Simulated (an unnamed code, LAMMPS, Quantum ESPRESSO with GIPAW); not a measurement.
# What 43Ca NMR sees in a model aluminosilicate glass

The model is an aluminosilicate glass of 35 atoms, Si4Al6Ca4O21, relaxed by DFT.

```
Si Al Ca O
1.0
     7.62162   -0.03981   -0.34994
    -0.03981    7.72667    0.10179
    -0.34994    0.10179    7.83265
Si Al Ca O
4 6 4 21
Cartesian
  4.0879 4.9805 1.2700
  7.1380 4.3015 7.0634
  0.8481 1.2754 2.0462
  6.1248 1.3652 -0.1789
  1.3451 2.5335 5.4118
  3.3747 2.2577 0.1056
  4.6933 6.5684 6.6279
  6.5259 3.6297 3.1188
  1.4096 4.2249 2.6403
  6.2091 1.0383 4.6391
  3.9591 3.9040 5.2806
  3.6692 -0.0075 2.4835
  6.7822 6.4282 1.9491
  1.1905 6.5664 5.1665
  5.4617 0.5221 6.3088
  1.2717 0.0125 2.9564
  2.2020 1.8001 1.3152
  0.1191 4.9925 3.6852
  7.6858 2.5508 2.2716
  2.8334 5.3307 2.2544
  7.3813 0.6058 0.5760
  2.1767 3.2694 3.9885
  3.7403 3.9651 0.0762
  6.1530 2.9601 7.1959
  5.6827 2.7068 4.3191
  2.8050 2.0381 6.2686
  0.3044 1.0964 5.3897
  4.8020 1.4022 0.7608
  0.4949 4.6876 1.0208
  3.3861 6.1627 5.5650
  0.6564 3.9669 6.3113
  5.3394 4.5095 2.1981
  6.1140 5.4666 6.4794
  4.6377 6.3998 0.5895
  5.6713 -0.1001 3.4439
```

Atoms are numbered through the whole cell, in this order.

| atom | surroundings | mean bond (Å) |
| --- | --- | --- |
| Ca11 | Ca[6] | 2.494 |
| Ca12 | Ca[6] | 2.484 |
| Ca13 | Ca[7] | 2.424 |
| Ca14 | Ca[5] | 2.489 |

Estimate the calculated NMR parameters of the sites listed (PBE; shieldings by GIPAW, field gradients by a separate PAW run).

σ_iso holds no macroscopic shape term. C_Q is for 43Ca.

| atom | σ_iso (ppm) | span (ppm) | C_Q (MHz) | η_Q |
| --- | --- | --- | --- | --- |
| Ca11 | 1046 | 162 | 3.67 | 1.00 |
| Ca12 | 1082 | 202 | 5.92 | 0.48 |
| Ca13 | 1044 | 77 | 2.81 | 0.31 |
| Ca14 | 1101 | 173 | -3.79 | 0.62 |

A cell this small, quenched at 100 K/ps, samples local units but gives no reliable shares of them. Strain and the lack of motion tend to raise the couplings of tetrahedral and modifier sites above measured ones. The k mesh (2×2×2, shifted) is coarse and was not converged for this cell.

Wall times in the study that this comes from, which may hold more runs than are used here (PBE, Ca4Al6Si4O21, 35 atoms, k-mesh 2×2×2), on shared hosts:

| program | run | cutoff | hardware | wall time |
| --- | --- | --- | --- | --- |
| unnamed code | SCF and fields at the nuclei | 420 eV | 4 threads of Arm Neoverse V1 | 22 s |

Each time is that of one step. Some steps read the files of earlier runs, which need not all be listed here.

[Logs are printed without paths, hosts, clocks, repeated set-up lines and the standing remarks that a program may print on its own settings, such as how far it seeks lower states.]

[Hosts, paths, dates, database ids (printed as entryN), source tags and the programs' standing remarks are cut or masked in the printed files.]

[Where a shifted k mesh is named, it is that of the shielding runs; field gradients and relaxations by the unnamed code can have run on the unshifted mesh.]

[This study's Quantum ESPRESSO runs used a patched development version (8.0dev).]
